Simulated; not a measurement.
## LiBr(001) slab, 2 layers: from the cell to its phonons

The cell holds 4 atoms: 2 Br and 2 Li. Cell: a = 3.713 Å, b = 3.713 Å, c = 29.300 Å, α = 90.0°, β = 90.0°, γ = 90.0°. Vacuum lies along c.

- method: DFT PBEsol, scalar-relativistic, plane waves, PAW; PAW set soft_1
- program: unnamed code
- settings of one run: cutoff 420 eV, 8×8×1 k-mesh, 4×4×1 q-mesh, fixed occupations, PAW set soft 1
- cost: 6 runs, 6.8 min in all on 4 threads of Arm Neoverse V1, shared host (the runs of this entry)
- notes: Values taken over the cell’s volume include its vacuum. The program’s warnings: phonon interpolation lacks dipole term and symmetry narrowed by fft grid. In a sheet or slab the interpolated bending branch near Γ is rough, since the rotational sum rule isn’t imposed. The interpolation holds no dipole term, so the longitudinal optical branches lack the steep rise from Γ that a polar sheet shows. The PAW files were made for PBE and serve the other functionals too. The starting cell was built on a prototype and not taken from a measurement. These are harmonic frequencies at zero temperature: anharmonic shifts, linewidths and thermal expansion are left out.
- space group after relaxation (within 0.01 Å): P4/nmm
- area per atom: 3.45 Å²
- gap on the k-mesh: 5.03 eV
- highest optical mode at the zone centre (no LO-TO term): 326 cm⁻¹
- lowest optical zone-centre mode: 64.0 cm⁻¹
- largest Born charge (third of the trace): -0.928 e
- lowest mode on the q mesh (acoustic modes at Γ apart): 31.2 cm⁻¹
- highest frequency on the path or at a solved wavevector: 375 cm⁻¹
- zero-point energy per atom: 31.3 meV
- heat capacity at 300 K: 23.3 J/(mol atoms K)
- vibrational entropy at 300 K: 36.4 J/(mol atoms K)
- imaginary modes on the 4×4×1 q mesh: none

The structure is a minimum as far as tested: no mode is imaginary at the 6 irreducible wavevectors of the 4×4×1 mesh, and the softest away from the acoustic zeros lies at 31 cm⁻¹. Without the field, the optical modes at Γ span 64 to 326 cm⁻¹.

[Hosts, paths, dates, database ids (printed as entryN), source tags and the programs' standing remarks are cut or masked in the printed files.]
